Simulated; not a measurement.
# Simulated STM of Au(110)-(1x2)-Si, longbridge site, part 3 of 3

Wanted: filled- and empty-state images of Au(110)-(1x2)-Si, longbridge site.

Plane-wave DFT, r2SCAN, built-in PAW (the session's first sound run).

So far, work function, upper face (eV): step 2 (relaxation) 4.92.

### 3. Band densities for the images (continued)

Level of this step: plane-wave DFT, r2SCAN, built-in PAW; Tersoff-Hamann images.

Band density in the ca plane at fractional y = 0.000, with atoms of Au and Si within 0.2 Å of it.

Values in Å⁻³, 12 rows by 16 columns, each cell a mean:
```
0.07 0.20 0.08 0.05 0.24 0.10 0.04 0.14 0.07 0.01 0.00 0.00 0.00 0.00 0.00 0.00
0.02 0.05 0.02 0.02 0.04 0.02 0.02 0.03 0.02 0.00 0.00 0.00 0.00 0.00 0.00 0.00
0.01 0.01 0.01 0.01 0.01 0.01 0.02 0.02 0.01 0.00 0.00 0.00 0.00 0.00 0.00 0.00
0.01 0.02 0.01 0.01 0.01 0.01 0.02 0.02 0.01 0.00 0.00 0.00 0.00 0.00 0.00 0.00
0.03 0.08 0.03 0.02 0.07 0.04 0.02 0.05 0.04 0.00 0.00 0.00 0.00 0.00 0.00 0.00
0.08 0.25 0.10 0.06 0.29 0.11 0.05 0.19 0.08 0.01 0.00 0.00 0.00 0.00 0.00 0.00
0.06 0.20 0.09 0.05 0.19 0.08 0.03 0.20 0.08 0.02 0.00 0.00 0.00 0.00 0.00 0.00
0.02 0.05 0.02 0.01 0.02 0.02 0.01 0.03 0.05 0.05 0.01 0.00 0.00 0.00 0.00 0.00
0.01 0.01 0.01 0.01 0.01 0.01 0.01 0.03 0.04 0.09 0.03 0.00 0.00 0.00 0.00 0.00
0.01 0.02 0.01 0.01 0.01 0.01 0.01 0.03 0.05 0.08 0.02 0.00 0.00 0.00 0.00 0.00
0.03 0.08 0.03 0.02 0.04 0.03 0.02 0.06 0.05 0.04 0.01 0.00 0.00 0.00 0.00 0.00
0.07 0.25 0.10 0.06 0.26 0.09 0.04 0.24 0.09 0.01 0.00 0.00 0.00 0.00 0.00 0.00
```
Columns run along c (16.0 Å, from fractional 0.29 to 0.95 of the cell), rows up along a (8.2 Å). Atoms in or near the plane, at fractional coordinates: Au at (0.35, 0.00), Au at (0.35, 0.50), Au at (0.47, 0.99), Au at (0.47, 0.51), Au at (0.60, 0.01), Au at (0.60, 0.49), Si at (0.65, 0.25).

By hand: a state at energy E under a flat barrier decays with κ = 0.512 √(barrier in eV) Å⁻¹. For the window at +0.3 V the mean barrier is 4.90 − (+0.15) = 4.75 eV, so κ = 1.12 Å⁻¹ for states at the zone centre; the fit gives 1.30 Å⁻¹. It is larger, as for states with momentum along the surface, which decay faster.

Over the biases and setpoints the corrugation runs from 1.5 to 1.6 Å.

### 4. A changed input

A run with a changed input: it repeats the earlier run that gave the images with kpoints.mp_grid.grid from [8, 20, 1] to [2, 5, 1]; its output block differs too.

Input file input.yaml:

```yaml
crystal:
  lattice:
    - [8.16, 0.0, 0.0]
    - [0.0, 2.8849956672, 0.0]
    - [0.0, 0.0, 24.2476029208]
  atoms:
    - { symbol: Au, position: [0.0, 0.0, 0.3505501153] }
    - { symbol: Au, position: [0.5, 0.0, 0.3505501153] }
    - { symbol: Au, position: [0.25, 0.5, 0.4100404426] }
    - { symbol: Au, position: [0.75, 0.5, 0.4100404426] }
    - { symbol: Au, position: [-0.0090391677, 0.0, 0.4731065434] }
    - { symbol: Au, position: [0.5090391677, 0.0, 0.4731065434] }
    - { symbol: Au, position: [0.25, 0.5, 0.5284114542] }
    - { symbol: Au, position: [0.75, 0.5, 0.5419292198] }
    - { symbol: Au, position: [0.0059492748, 0.0, 0.597312806] }
    - { symbol: Au, position: [0.4940507252, 0.0, 0.597312806] }
    - { symbol: Si, position: [0.25, 0.0, 0.6517840207] }
kpoints:
  mp_grid: { grid: [2, 5, 1] }
hamiltonian:
  xc: r2scan
scf:
  occupations: { method: fermi_dirac, width: 0.05 }
  convergence: { dr2_threshold: 1.0e-09 }
  n_extra_bands: 23
efield:
  axis: 3
  dipole_correction: true
  ramp_position: 0.97
  ramp_width: 0.06
output:
  band_densities: [{ e_range: [-1.0, 0] }, { e_range: [0, 1.0] }]
  write_potential: true
  write_density: true
  volumetric_format: npy
```

Command:

```bash
> dft run input.yaml --threads 8 --pin off --max-ram 12288MiB --backend cpu --events-out ev --progress --plain --runs-dir out
```

Numbers of over 12 decimals in the logs are rounded to 6 here.

The program printed:

```text
[...]
Crystal: 11 atoms, lattice volume = 570.827 Å³
Basis set: ecut = 500 eV, 14519 PW (Γ), exchange–correlation on 240×96×720 points (64 copies of the dense FFT grid, shifted against one another)
Bands: 120, of which v1, the nominal top of the filled ones, is band 97 counted from 1 (96 counted from 0)
Symmetry: 4 space group operations
[...]
k-points: 6 of 10
[...]
SCF iter   1: F=—  HF=-132270.840567 eV  |F-HF|=—  |Δ(HF+E_count)|=         —  Δρ=8.54e-3  dr2=5.36e-1  dr2_τ=4.75e-2  ethr=1.77e-3  p=-0.016 e·Å  D=-5.14e-3 V/Å  ΔV_dip=0.12 eV  dr2_dipole=3.33e-2  V_vac-E_F(+/−)=5.14/5.02 eV  ⟨swp⟩=7.8  Hψ=3126  notcnv=0  defer=35
[...]
SCF iter  14: F=-132270.802355 eV  HF=-132270.802355 eV  |F-HF|=4.37e-10  |Δ(HF+E_count)|=  4.07e-10  Δρ=6.65e-8  dr2=2.33e-10  dr2_τ=3.11e-12  ethr=1.00e-12  p=-0.000 e·Å  D=-1.02e-4 V/Å  ΔV_dip=0.00 eV  dr2_dipole=4.77e-11  V_vac-E_F(+/−)=5.08/5.07 eV  ⟨swp⟩=5.0  Hψ=1765  notcnv=0
SCF 1 converged in 14 iterations: F = -132270.802355 eV  dr2 = 2.33e-10
[...]
SCF converged after 14 iterations
[...]
Free energy (F): -132270.802355 eV
[...]
Internal energy: -132270.778575 eV  (E = F + TS)
E sigma→0 (E₀):  -132270.790465 eV
Entropy (-TS):   -0.023780 eV (-2.162 meV/atom)
Fermi energy:    2.838782 eV
Dipole field:    D = -0.000097 V/Å  (p = -0.000305 e·Å, saw-weighted, corrected)
Work function:   Φ+ = 5.0760 eV   Φ− = 5.0737 eV
[...]
--- Band table (eV; the first three rows and the last of 6) ---
  k-point 0: bands = [... 93 lower, 1.0056, 1.0902, 1.2140, 1.3173, 1.5939, 1.9036, 2.7083, 3.4786, ... 19 higher]
  k-point 1: bands = [... 93 lower, 1.1582, 1.3406, 1.8068, 1.9332, 2.6708, 3.1730, 4.2410, 4.6880, ... 19 higher]
  k-point 2: bands = [... 93 lower, 2.2695, 2.3387, 3.1073, 3.4702, 3.7001, 4.6014, 5.0333, 5.2447, ... 19 higher]
  k-point 5: bands = [... 93 lower, 2.4273, 2.5313, 2.8334, 3.4104, 4.5801, 5.2190, 5.6391, 5.6713, ... 19 higher]
--- Band densities, each state counted as filled ---
  window                                       electrons  max residual (eV)  cut levels
  e_range: [-1, 0]                              4.000000             2.3e-6           0
  e_range: [0, 1]                               2.800000             1.7e-4           0
```

Elapsed: 44 s, on 8 threads of Arm Neoverse N1, shared host; peak memory 3 GiB; 5.7 min of CPU time.

| quantity | this run | earlier run | difference |
| --- | --- | --- | --- |
| work function, upper face (eV) | 5.076 | 4.904 | 0.17 |
| dipole along the normal (e·Å) | -3.05e-4 | 0.01194 | -0.012 |
| decay constant at -1 V (Å⁻¹) | 1.314 | 1.304 | 0.0097 |
| decay constant at +1 V (Å⁻¹) | 1.315 | 1.223 | 0.092 |

What moves beyond 0.01 in its unit (for the dipole 0.5 % and 5e-5 e·Å): dipole along the normal (-0.0122 e·Å), work function, upper face (+0.172 eV) and decay constant at +1 V (+0.0919 Å⁻¹).

The change shows in the results, which are not taken further.

### 5. Varying the input: efield.amplitude = -0.2

Another changed input: it repeats the earlier run that gave the images with efield.amplitude to -0.2; its output block differs too.

Changes to input.yaml since step 4:

```diff
@@ -18,3 +18,3 @@
 kpoints:
-  mp_grid: { grid: [2, 5, 1] }
+  mp_grid: { grid: [8, 20, 1] }
 hamiltonian:
@@ -30,2 +30,3 @@
   ramp_width: 0.06
+  amplitude: -0.2
 output:
```

The program printed:

```text
[...]
Crystal: 11 atoms, lattice volume = 570.827 Å³
Basis set: ecut = 500 eV, 14519 PW (Γ), exchange–correlation on 240×96×720 points (64 copies of the dense FFT grid, shifted against one another)
Bands: 120, of which v1, the nominal top of the filled ones, is band 97 counted from 1 (96 counted from 0)
Symmetry: 4 space group operations
[...]
k-points: 55 of 160
[...]
SCF iter   1: F=—  HF=-132271.277124 eV  |F-HF|=—  |Δ(HF+E_count)|=         —  Δρ=9.74e-3  dr2=8.71e0  dr2_τ=7.06e-2  ethr=1.77e-3  p=-0.016 e·Å  D=-5.14e-3 V/Å  ΔV_dip=0.12 eV  dr2_dipole=4.29e0  V_vac-E_F(+/−)=2.66/6.99 eV  ⟨swp⟩=7.9  Hψ=29071  notcnv=0  defer=448
[...]
SCF iter  14: F=-132270.800034 eV  HF=-132270.800034 eV  |F-HF|=4.66e-10  |Δ(HF+E_count)|=  2.91e-10  Δρ=4.97e-8  dr2=1.60e-10  dr2_τ=1.28e-12  ethr=1.00e-12  p=-0.234 e·Å  D=-7.43e-2 V/Å  ΔV_dip=1.80 eV  dr2_dipole=6.50e-11  V_vac-E_F(+/−)=3.53/6.18 eV  ⟨swp⟩=5.3  Hψ=16597  notcnv=0
SCF 1 converged in 14 iterations: F = -132270.800034 eV  dr2 = 1.60e-10
[...]
SCF converged after 14 iterations
[...]
Free energy (F): -132270.800034 eV
[...]
Internal energy: -132270.774600 eV  (E = F + TS)
E sigma→0 (E₀):  -132270.787317 eV
Entropy (-TS):   -0.025434 eV (-2.312 meV/atom)
Fermi energy:    3.013014 eV
Dipole field:    D = -0.074326 V/Å  (p = -0.234468 e·Å, saw-weighted, corrected)
Work function:   not extracted (applied field tilts the vacuum); planar V_es + V_field profile in the machine report
[...]
--- Band table (eV; the first three rows and the last of 55) ---
  k-point 0: bands = [... 93 lower, 0.9974, 1.0747, 1.2015, 1.3369, 1.5751, 1.8825, 2.7068, 3.4865, ... 19 higher]
  k-point 1: bands = [... 93 lower, 0.9390, 1.0532, 1.1925, 1.4389, 1.6617, 2.0405, 2.9198, 3.5510, ... 19 higher]
  k-point 2: bands = [... 93 lower, 0.9187, 1.0302, 1.3383, 1.5739, 1.9340, 2.3878, 3.3825, 3.7493, ... 19 higher]
  k-point 54: bands = [... 93 lower, 3.2970, 3.3177, 3.5184, 4.0606, 4.5383, 4.5729, 4.6476, 5.0704, ... 19 higher]
--- Band densities, each state counted as filled ---
  window                                       electrons  max residual (eV)  cut levels
  e_range: [-1, 0]                              3.425000             1.5e-6           0
  e_range: [0, 1]                               3.650000             4.4e-4           0
```

Run time: 6.3 min. Hardware: 8 threads; peak memory 7.4 GiB; 50 min of CPU time.

Numbers from this step:

* energy at zero smearing: -132270.7873 eV
* dipole along the normal: -0.2345 e·Å
* decay constant at -1 V: 1.223 Å⁻¹
* decay constant at +1 V: 1.134 Å⁻¹

| quantity | this run | earlier run | difference |
| --- | --- | --- | --- |
| dipole along the normal (e·Å) | -0.2345 | 0.01194 | -0.25 |
| decay constant at -1 V (Å⁻¹) | 1.223 | 1.304 | -0.081 |
| decay constant at +1 V (Å⁻¹) | 1.134 | 1.223 | -0.089 |

The applied field differs between the two, so the dipoles differ in any case.

Besides the dipole, what moves beyond 0.01 in its unit (for the dipole 0.5 % and 5e-5 e·Å): decay constant at +1 V (-0.0887 Å⁻¹) and decay constant at -1 V (-0.081 Å⁻¹).

### 6. Outcome

| Item | Value |
| --- | --- |
| work function | 4.90 eV |
| filled states, sample bias -0.3 V, setpoint the mean density at 4 Å | corrugation 1.5 Å, highest over Si |
| filled states, sample bias -1 V, setpoint the mean density at 4 Å | corrugation 1.6 Å, highest over Si |
| filled states, sample bias -2 V, setpoint the mean density at 4 Å | corrugation 1.6 Å, highest over Si |
| empty states, sample bias +0.3 V, setpoint the mean density at 4 Å | corrugation 1.6 Å, highest over Si |
| empty states, sample bias +1 V, setpoint the mean density at 4 Å | corrugation 1.5 Å, highest over Si |
| empty states, sample bias +2 V, setpoint the mean density at 4 Å | corrugation 1.5 Å, highest over Si |

**Reading.** The bright spots lie over Si in the filled states and over Si in the empty states, with corrugations from 1.5 to 1.6 Å. Between 3 and 5 Å the density falls as exp(−2κz) with κ from 1.12 to 1.34 Å⁻¹, so the current drops by a factor of 9.3 to 14 per ångström. The Tersoff-Hamann model takes an s-wave tip and leaves out forces between tip and sample. Images nearer than 3 Å are at the edge of what it can describe. The in-plane cell was held at the value typed in, not relaxed. Spin-orbit coupling is left out, which matters for the bands of elements this heavy.

[Logs are printed without paths, hosts, clocks, repeated set-up lines and the standing remarks that a program may print on its own settings, such as how far it seeks lower states.]

[Hosts, paths, dates, database ids (printed as entryN), source tags and the programs' standing remarks are cut or masked in the printed files.]
